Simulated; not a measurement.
# The stack of Ti2CO2 MXene under 2H-CrS2, upper layer turned by 180° under a gate

How does the stack of Ti2CO2 MXene under 2H-CrS2, upper layer turned by 180° take up charge from its gate?

Program: an electronic-structure code. Level of theory: plane-wave DFT, PBE-D3(BJ), built-in PAW. Results are calculated unless marked as measured.

Report form: the programs' logs are mostly left out.

## Step 1: The starting structure

The cell holds 8 atoms: 2 O, 2 Ti, 1 C, 2 S and 1 Cr. Cell: a = 3.070 Å, b = 3.070 Å, c = 52.230 Å, α = 90.0°, β = 90.0°, γ = 120.0°. Regions: layer 1: Ti2CO2 MXene, 5 atoms (2 O, 2 Ti and 1 C); layer 2: 2H-CrS2, 3 atoms (2 S and 1 Cr). Vacuum lies along c.

Structure file:

```cif
data_structure
_symmetry_space_group_name_H-M 'P 1'
_symmetry_Int_Tables_number 1
_cell_length_a 3.0701
_cell_length_b 3.0701
_cell_length_c 52.2305
_cell_angle_alpha 90.000
_cell_angle_beta 90.000
_cell_angle_gamma 120.000
_cell_volume 426.35
loop_
_atom_site_label
_atom_site_type_symbol
_atom_site_fract_x
_atom_site_fract_y
_atom_site_fract_z
_atom_site_occupancy
O1 O 0.33333 0.66667 0.39823 1
Ti2 Ti 0.66667 0.33333 0.41926 1
C3 C 0.00000 0.00000 0.44268 1
Ti4 Ti 0.33333 0.66667 0.46610 1
O5 O 0.66667 0.33333 0.48713 1
S6 S 0.00000 0.00000 0.54361 1
Cr7 Cr 0.33333 0.66667 0.57269 1
S8 S 0.00000 0.00000 0.60177 1
```

## Step 2: Relaxing the slab

The starting cell is a guess, so the in-plane lattice and the atoms are relaxed first, with the slab cut off from its images along the normal.

The input, input.yaml:

```yaml
crystal:
  lattice:
    - [3.07012, 0.0, 0.0]
    - [-1.53506, 2.6588019127, 0.0]
    - [0.0, 0.0, 52.2304983987]
  atoms:
    - { symbol: O, position: [0.3333333333, 0.6666666667, 0.3982347601] }
    - { symbol: Ti, position: [0.6666666667, 0.3333333333, 0.4192619002], spin: 1.0 }
    - { symbol: C, position: [0.0, 0.0, 0.4426825479] }
    - { symbol: Ti, position: [0.3333333333, 0.6666666667, 0.4661031958], spin: 1.0 }
    - { symbol: O, position: [0.6666666667, 0.3333333333, 0.4871303358] }
    - { symbol: S, position: [0.0, 0.0, 0.5436107465] }
    - { symbol: Cr, position: [0.3333333333, 0.6666666667, 0.5726879932] }
    - { symbol: S, position: [0.0, 0.0, 0.6017652399] }
  periodic: [true, true, false]
magnetization:
  spin_polarized: true
kpoints:
  mp_grid: { grid: [12, 12, 1] }
hamiltonian:
  xc: pbe
  dispersion: d3bj
scf:
  occupations: { method: fermi_dirac, width: 0.05 }
  convergence: { dr2_threshold: 1.0e-09 }
relax:
  f_tol: 0.004
  max_steps: 90
  cell: {}
output:
  write_potential: true
  write_density: true
  volumetric_format: npy
```

Run with:

```console
> dft run input.yaml --threads 8 --pin off --max-ram 12288MiB --backend cpu --events-out ev --progress --plain --runs-dir out
```

Elapsed: 3.3 min, on 8 threads of Intel Xeon Platinum 8259CL at 2.50GHz (Skylake/Cascade Lake), shared host; peak memory 1.7 GiB.

The steps of the relaxation:

```
step  energy less that of the first step (eV)  largest force component (eV/Å)  volume (Å³)
   1                                   0.0000                          3.5886       426.35
   2                                  -0.7258                          0.9948       411.28
   3                                  -0.7693                          0.5664       413.68
   4                                  -0.8016                          0.0742       410.91
   5                                  -0.8030                          0.0263       410.08
   6                                  -0.8033                          0.0141       410.06
   7                                  -0.8033                          0.0064       410.04
   8                                  -0.8033                          0.0005       410.03
  9*                                  -0.7976                          0.0012       410.03
  10                                  -0.7977                          0.0036       409.79
 11*                                  -0.7976                          0.0036       409.79
```

Relaxation steps marked * repeat the geometry before them on a plane-wave basis chosen anew for their cell, so energy and pressure can jump there.

The run keeps the 6 symmetry operations that it works with, so distortions that break them were not tested.

```
cell as run  before  after  change
      a (Å)   3.070  3.010  -2.0 %
      b (Å)   3.070  3.010  -2.0 %
```

The atoms that moved most (Å, along periodic axes as changes of fractional coordinates times the final cell, across vacuum about the mean position):

```
atom     dx     dy      dz  length
  S8  0.000  0.000  -0.228   0.228
  O1  0.000  0.000   0.215   0.215
 Ti4  0.000  0.000   0.185   0.185
 Cr7  0.000  0.000  -0.181   0.181
  S6  0.000  0.000  -0.131   0.131
  C3  0.000  0.000   0.109   0.109
 Ti2  0.000  0.000   0.031   0.031
```

The relaxed structure:

```cif
data_structure
_symmetry_space_group_name_H-M 'P 1'
_symmetry_Int_Tables_number 1
_cell_length_a 3.0099
_cell_length_b 3.0099
_cell_length_c 52.2305
_cell_angle_alpha 90.000
_cell_angle_beta 90.000
_cell_angle_gamma 120.000
_cell_volume 409.79
loop_
_atom_site_label
_atom_site_type_symbol
_atom_site_fract_x
_atom_site_fract_y
_atom_site_fract_z
_atom_site_occupancy
O1 O 0.33333 0.66667 0.40235 1
Ti2 Ti 0.66667 0.33333 0.41986 1
C3 C 0.00000 0.00000 0.44477 1
Ti4 Ti 0.33333 0.66667 0.46964 1
O5 O 0.66667 0.33333 0.48713 1
S6 S 0.00000 0.00000 0.54111 1
Cr7 Cr 0.33333 0.66667 0.56921 1
S8 S 0.00000 0.00000 0.59741 1
```

This step gave:

| Quantity | Value |
| --- | --- |
| energy at zero smearing | -11576.5637 eV |

The lattice constant a goes from 3.070 to 3.010 Å.

## Step 3: Gated layer, added electrons 0, start network

The slab is cut off from its images along the normal. A charged sheet stands for each gate, the layer takes the opposite charge, and a barrier ahead of the sheet keeps electrons from leaking to it. The uncharged case sets the zero; a dense mesh is needed because few carriers fill a small part of the zone.

The cell differs from the one that the last finished run ended in (c 52.230 → 50.788 Å).

The input, input.yaml:

```yaml
crystal:
  lattice:
    - [3.0099223323, 0.0, 0.0]
    - [-1.5049611662, 2.6066692032, 0.0]
    - [0.0, 0.0, 50.7879670538]
  atoms:
    - { symbol: O, position: [0.3333333333, 0.6666666667, 0.399700976] }
    - { symbol: Ti, position: [0.6666666667, 0.3333333333, 0.4177045785] }
    - { symbol: C, position: [0.0, 0.0, 0.4433210192] }
    - { symbol: Ti, position: [0.3333333333, 0.6666666667, 0.468901746] }
    - { symbol: O, position: [0.6666666667, 0.3333333333, 0.4868873235] }
    - { symbol: S, position: [0.0, 0.0, 0.5423968496] }
    - { symbol: Cr, position: [0.3333333333, 0.6666666667, 0.5713033769] }
    - { symbol: S, position: [0.0, 0.0, 0.600299024] }
  periodic: [true, true, false]
  symmetry: { detect: true }
kpoints:
  mp_grid: { grid: [42, 42, 1] }
  band_path:
    path: [[0, 0, 0], [0.5, 0, 0], [0.33333333, 0.33333333, 0], [0, 0, 0]]
    npoints: 16
hamiltonian:
  xc: pbe
  dispersion: d3bj
scf:
  occupations: { method: fermi_dirac, width: 0.05 }
  convergence: { dr2_threshold: 1.0e-10 }
output:
  forces: true
  eigenvalues: true
  dos: { projected: true, e_range: [-3, 3], de: 0.01 }
  write_potential: true
  write_density: true
  volumetric_format: npy
  elf: true
external_charges:
  - { charge: 0, barrier: 10, axis: 3, height: 34.988, sigma: 0.25 }
```

It took 1.8 min on 8 threads; peak memory 2.5 GiB; 14 min of CPU time.

Numbers from this step:

```
energy at zero smearing                                                             : -11576.5644 eV
gap along the path                                                                  : 0.3096 eV
smallest direct gap along the path                                                  : 0.6783 eV
gap, the smaller of path and mesh                                                   : 0.3096 eV
potential beyond the upper barrier and gate, less the barrier, from the Fermi level : 5.659 eV
```

Running mean over a fixed 2.7 Å (it still follows the layers) of the planar mean; beyond a gate it holds the 10 eV model barrier. Table of electron's electrostatic potential energy less the Fermi level by z:

```
z (Å)  electron's electrostatic potential energy less the Fermi level (eV)
    4                                                                 5.70
    6                                                                 5.70
    8                                                                 5.70
   10                                                                 5.70
   12                                                                 5.70
   14                                                                 5.70
   16                                                                 5.70
   18                                                                 5.62
   20                                                                -3.60
   22                                                                -9.47
   24                                                                -8.88
   26                                                               0.0637
   28                                                                -7.99
   30                                                                -8.12
   32                                                                 2.69
   34                                                                 7.00
   36                                                                 14.4
   38                                                                 15.7
   40                                                                 15.7
   42                                                                 15.7
   44                                                                 15.7
   46                                                                 15.7
```

The density of states has structure finer than the step of the table below, so its rows give means over 0.2 eV, whole bins alone (the curve runs from -3 to 2.14 eV). Peaks (eV: height): -2.13: 15.4, 1.29: 9.62, 1.39: 13.4, 1.44: 15.9, 1.48: 19.5, 1.60: 16.3, 1.71: 14.2.

The density of states by energy, zero at the Fermi level of the run, which the smearing sets inside the gap; means over each step:

```
energy (eV)  density of states (states/eV a cell)
       -2.8                                  4.55
       -2.6                                  3.80
       -2.4                                  3.91
       -2.2                                  6.08
       -2.0                                  5.10
       -1.8                                  8.41
       -1.6                                  4.88
       -1.4                                  4.11
       -1.2                                  3.14
       -1.0                                  2.48
       -0.8                                  3.33
       -0.6                                  3.25
       -0.4                                  2.35
       -0.2                                  1.16
        0.0                                     0
        0.2                                 0.925
        0.4                                  2.03
        0.6                                  4.11
        0.8                                  2.49
        1.0                                  2.29
        1.2                                  5.94
        1.4                                  11.1
        1.6                                  11.5
        1.8                                  7.66
        2.0                                  6.87
```

Projected DOS per atom over height of the atomic layer and energy from the Fermi level. Layers: O Ti C Ti O S Cr S from below.

Values in states/eV, 22 rows by 8 columns, each cell a mean:
```
0.08 0.86 0.16 0.96 0.09 0.89 2.35 0.92
0.19 2.34 0.15 2.30 0.18 0.50 1.49 0.52
0.31 4.19 0.29 4.21 0.31 0.51 2.42 0.59
0.07 1.14 0.09 1.15 0.07 0.74 4.36 0.77
0.05 0.38 0.05 0.38 0.05 0.18 2.18 0.18
0.10 0.75 0.12 0.78 0.10 0.02 0.37 0.02
0.26 1.59 0.18 1.64 0.26 0.01 0.01 0.00
0.22 0.71 0.08 0.73 0.22 0.00 0.01 0.00
0.08 0.21 0.01 0.22 0.08 0.00 0.00 0.00
0.00 0.00 0.01 0.00 0.00 0.01 0.10 0.01
0.03 0.02 0.08 0.02 0.03 0.22 1.47 0.16
0.02 0.04 0.09 0.04 0.03 0.32 2.10 0.29
0.03 0.06 0.12 0.06 0.03 0.37 2.33 0.35
0.16 0.11 0.38 0.10 0.17 0.38 0.61 0.46
0.22 0.16 0.52 0.17 0.22 0.87 0.55 0.89
0.19 0.21 0.53 0.22 0.19 1.00 0.73 0.99
0.31 0.41 1.22 0.43 0.33 1.58 1.43 1.65
0.30 0.36 1.03 0.38 0.26 0.99 1.51 1.01
0.53 0.45 1.58 0.48 0.49 0.61 0.90 0.62
0.29 0.32 0.92 0.33 0.28 0.48 0.72 0.48
0.24 0.29 0.76 0.30 0.23 0.57 0.91 0.57
0.40 0.34 0.81 0.33 0.33 0.74 1.19 0.73
```
Columns: height of the atomic layer (Å) from 20.3 to 30.5 (not evenly spaced); rows upwards: energy from the Fermi level (eV) from -2.98 to 2.12.

Electronic bands along the path, in eV, zero at the Fermi level of the run, which the smearing sets inside the gap:

```
  point  band 30  band 31  band 32  band 33  band 34  band 35  band 36  band 37
      Γ    -1.18    -0.21    -0.16    -0.16     0.52     0.52     1.35     1.35
halfway    -1.63    -1.57    -1.44    -0.75     0.44     1.35     1.45     1.67
      M    -1.79    -1.68    -1.03    -0.92     0.16     1.10     1.44     1.45
halfway    -2.64    -2.35    -1.86    -0.41     0.73     1.09     1.47     1.68
      K    -3.05    -3.01    -1.97    -0.15     0.84     1.05     1.46     1.48
halfway    -2.06    -1.74    -1.21    -0.73     0.65     1.29     1.52     1.56
      Γ    -1.18    -0.21    -0.16    -0.16     0.52     0.52     1.35     1.35
```

Valence density in the ca plane at fractional y = 0.667, with atoms of O and Ti and Cr within 0.2 Å of it. It is the smooth field of the valence electrons, not physical close to the nuclei.

Ten steps, logarithmic in the rise over the least value, from '0' (0 e/Å³) to '9' (17 e/Å³), each cell a mean:
```
12232232212222100122332212233221000000000000
12333332212232100122332212233321000000000000
22222222222222100012222222222210000000000000
54321112466521000011223565322110000000000000
76421112688731000001125898521100000000000000
77421112688741000001125898521100000000000000
65321112467521000001223676322110000000000000
32222222233221100012222233222210000000000000
```
Columns run along c (16.0 Å, from fractional 0.40 to 0.71 of the cell), rows up along a (3.0 Å). Atoms in or near the plane, at fractional coordinates: O at (0.40, 0.33), Ti at (0.47, 0.33), Cr at (0.57, 0.33).

Electrostatic potential energy in the ca plane at fractional y = 0.667, with atoms of O and Ti and Cr within 0.2 Å of it. With pseudopotentials it is smooth inside the atoms' cores, unlike the true potential.

Ten even steps from '0' (-46 eV) to '9' (0 eV), each cell a mean:
```
99999987556788888889999987678888876789999999
99999987556788888889999987678888876789999999
99999987667888766789999998788767887899999999
99999645788887421368999999886212588999999999
99998100688986200047999999983000279999999999
99998100589986200047999999983000279999999999
99999524788887411268999999885101588999999999
99999987777888755688999998887656788899999999
```
Columns run along c (16.0 Å, from fractional 0.36 to 0.67 of the cell; values clipped at the 3rd and 97th percentile), rows up along a (3.0 Å). Atoms in or near the plane, at fractional coordinates: O at (0.40, 0.33), Ti at (0.47, 0.33), Cr at (0.57, 0.33).

ELF in the ca plane at fractional y = 0.667, with atoms of O and Ti and Cr within 0.2 Å of it. It is the smooth field of the valence electrons, not physical close to the nuclei.

Values, 5 rows by 16 columns, each cell a mean:
```
0.00 0.00 0.00 0.00 0.00 0.00 0.02 0.09 0.15 0.45 0.59 0.29 0.61 0.14 0.73 0.69
0.00 0.00 0.00 0.00 0.00 0.00 0.12 0.44 0.20 0.39 0.43 0.22 0.42 0.09 0.60 0.58
0.00 0.00 0.00 0.00 0.00 0.02 0.38 0.76 0.54 0.19 0.30 0.48 0.11 0.02 0.18 0.28
0.00 0.00 0.00 0.00 0.00 0.02 0.42 0.70 0.60 0.14 0.31 0.42 0.10 0.01 0.11 0.26
0.00 0.00 0.00 0.00 0.00 0.01 0.22 0.66 0.30 0.33 0.34 0.30 0.25 0.06 0.46 0.46
```
Columns run along c (16.0 Å, from fractional 0.25 to 0.57 of the cell), rows up along a (3.0 Å). Atoms in or near the plane, at fractional coordinates: O at (0.40, 0.33), Ti at (0.47, 0.33).

The gap, the smaller of path and mesh, is 0.310 eV.

## Step 4: Gated layer, added electrons 0.5×10¹³ per cm²

input.yaml: that of step 3 with these lines changed.

```diff
@@ -16,2 +16,3 @@
   symmetry: { detect: true }
+total_charge: -0.003923
 kpoints:
@@ -30,3 +31,2 @@
   eigenvalues: true
-  dos: { projected: true, e_range: [-3, 3], de: 0.01 }
   write_potential: true
@@ -34,4 +34,4 @@
   volumetric_format: npy
-  elf: true
 external_charges:
   - { charge: 0, barrier: 10, axis: 3, height: 34.988, sigma: 0.25 }
+  - { charge: 0.003923, axis: 3, height: 36.488, sigma: 0.5 }
```

Elapsed: 3.3 min, on 8 threads; peak memory 2.5 GiB; 25 min of CPU time.

Numbers from this step:

```yaml
energy_at_zero_smearing: -11576.5857 eV
potential_beyond_the_upper_barrier_and_gate_less_the_barrier_from_the_fermi_level: 5.135 eV
```

Electronic bands along the path, in eV, zero at the Fermi level:

```
  point  band 30  band 31  band 32  band 33  band 34  band 35  band 36  band 37
      Γ    -1.22    -0.29    -0.19    -0.19     0.49     0.49     1.32     1.32
halfway    -1.68    -1.60    -1.50    -0.83     0.42     1.32     1.38     1.64
      M    -1.86    -1.70    -1.10    -1.00     0.13     1.02     1.36     1.42
halfway    -2.67    -2.38    -1.93    -0.48     0.71     1.01     1.44     1.61
      K    -3.08    -3.04    -2.04    -0.23     0.77     1.02     1.43     1.46
halfway    -2.13    -1.76    -1.29    -0.81     0.62     1.22     1.47     1.50
      Γ    -1.22    -0.29    -0.19    -0.19     0.49     0.49     1.32     1.32
```

Against the uncharged case this takes +0.52 V.

## Step 5: Gated layer, added electrons -0.5×10¹³ per cm²

input.yaml: that of step 4 with these lines changed.

```diff
@@ -16,3 +16,3 @@
   symmetry: { detect: true }
-total_charge: -0.003923
+total_charge: 0.003923
 kpoints:
@@ -36,2 +36,2 @@
   - { charge: 0, barrier: 10, axis: 3, height: 34.988, sigma: 0.25 }
-  - { charge: 0.003923, axis: 3, height: 36.488, sigma: 0.5 }
+  - { charge: -0.003923, axis: 3, height: 36.488, sigma: 0.5 }
```

It took 4 min on 8 threads; peak memory 2.5 GiB; 31 min of CPU time.

The electronic bands at the labelled points (eV, zero at the Fermi level):

```
  point  band 30  band 31  band 32  band 33  band 34  band 35  band 36  band 37
      Γ    -1.16    -0.17    -0.14    -0.14     0.53     0.53     1.37     1.37
halfway    -1.60    -1.56    -1.40    -0.71     0.46     1.36     1.50     1.69
      M    -1.75    -1.66    -0.98    -0.88     0.18     1.14     1.46     1.48
halfway    -2.63    -2.33    -1.81    -0.37     0.75     1.13     1.49     1.72
      K    -3.03    -2.99    -1.92    -0.11     0.89     1.07     1.48     1.50
halfway    -2.01    -1.72    -1.17    -0.69     0.67     1.33     1.54     1.60
      Γ    -1.16    -0.17    -0.14    -0.14     0.53     0.53     1.37     1.37
```

Against the uncharged case this takes -0.49 V.

## Step 6: Gated layer, added electrons 2×10¹³ per cm²

input.yaml: that of step 5 with these lines changed.

```diff
@@ -16,3 +16,3 @@
   symmetry: { detect: true }
-total_charge: 0.003923
+total_charge: -0.015692
 kpoints:
@@ -36,2 +36,2 @@
   - { charge: 0, barrier: 10, axis: 3, height: 34.988, sigma: 0.25 }
-  - { charge: -0.003923, axis: 3, height: 36.488, sigma: 0.5 }
+  - { charge: 0.015692, axis: 3, height: 36.488, sigma: 0.5 }
```

Wall time 4.2 min (8 threads); peak memory 2.5 GiB; 33 min of CPU time.

Against the uncharged case this takes +2.21 V.

## Step 7: Gated layer, added electrons -2×10¹³ per cm²

input.yaml: that of step 6 with these lines changed.

```diff
@@ -16,3 +16,3 @@
   symmetry: { detect: true }
-total_charge: -0.015692
+total_charge: 0.015692
 kpoints:
@@ -36,2 +36,2 @@
   - { charge: 0, barrier: 10, axis: 3, height: 34.988, sigma: 0.25 }
-  - { charge: 0.015692, axis: 3, height: 36.488, sigma: 0.5 }
+  - { charge: -0.015692, axis: 3, height: 36.488, sigma: 0.5 }
```

Elapsed: 3.8 min, on 8 threads; peak memory 2.5 GiB; 29 min of CPU time.

The electronic bands at the labelled points (eV, zero at the Fermi level):

```
  point  band 30  band 31  band 32  band 33  band 34  band 35  band 36  band 37
      Γ    -1.12    -0.12    -0.12    -0.11     0.56     0.56     1.39     1.39
halfway    -1.55    -1.53    -1.34    -0.65     0.49     1.39     1.56     1.71
      M    -1.69    -1.63    -0.92    -0.82     0.20     1.19     1.49     1.54
halfway    -2.60    -2.30    -1.74    -0.31     0.78     1.18     1.51     1.78
      K    -3.00    -2.97    -1.85    -0.05     0.94     1.09     1.51     1.53
halfway    -1.95    -1.69    -1.10    -0.63     0.69     1.39     1.57     1.66
      Γ    -1.12    -0.12    -0.12    -0.11     0.56     0.56     1.39     1.39
```

Against the uncharged case this takes -1.90 V.

[end of part 1 of 2]

[Logs are printed without paths, hosts, clocks, repeated set-up lines and the standing remarks that a program may print on its own settings, such as how far it seeks lower states.]

[Hosts, paths, dates, database ids (printed as entryN), source tags and the programs' standing remarks are cut or masked in the printed files.]

[Maps of the electrostatic potential energy from the program leave out the sawtooth potential of an applied field or a dipole correction, so their vacuum need not be flat; planar profiles and work functions include it.]
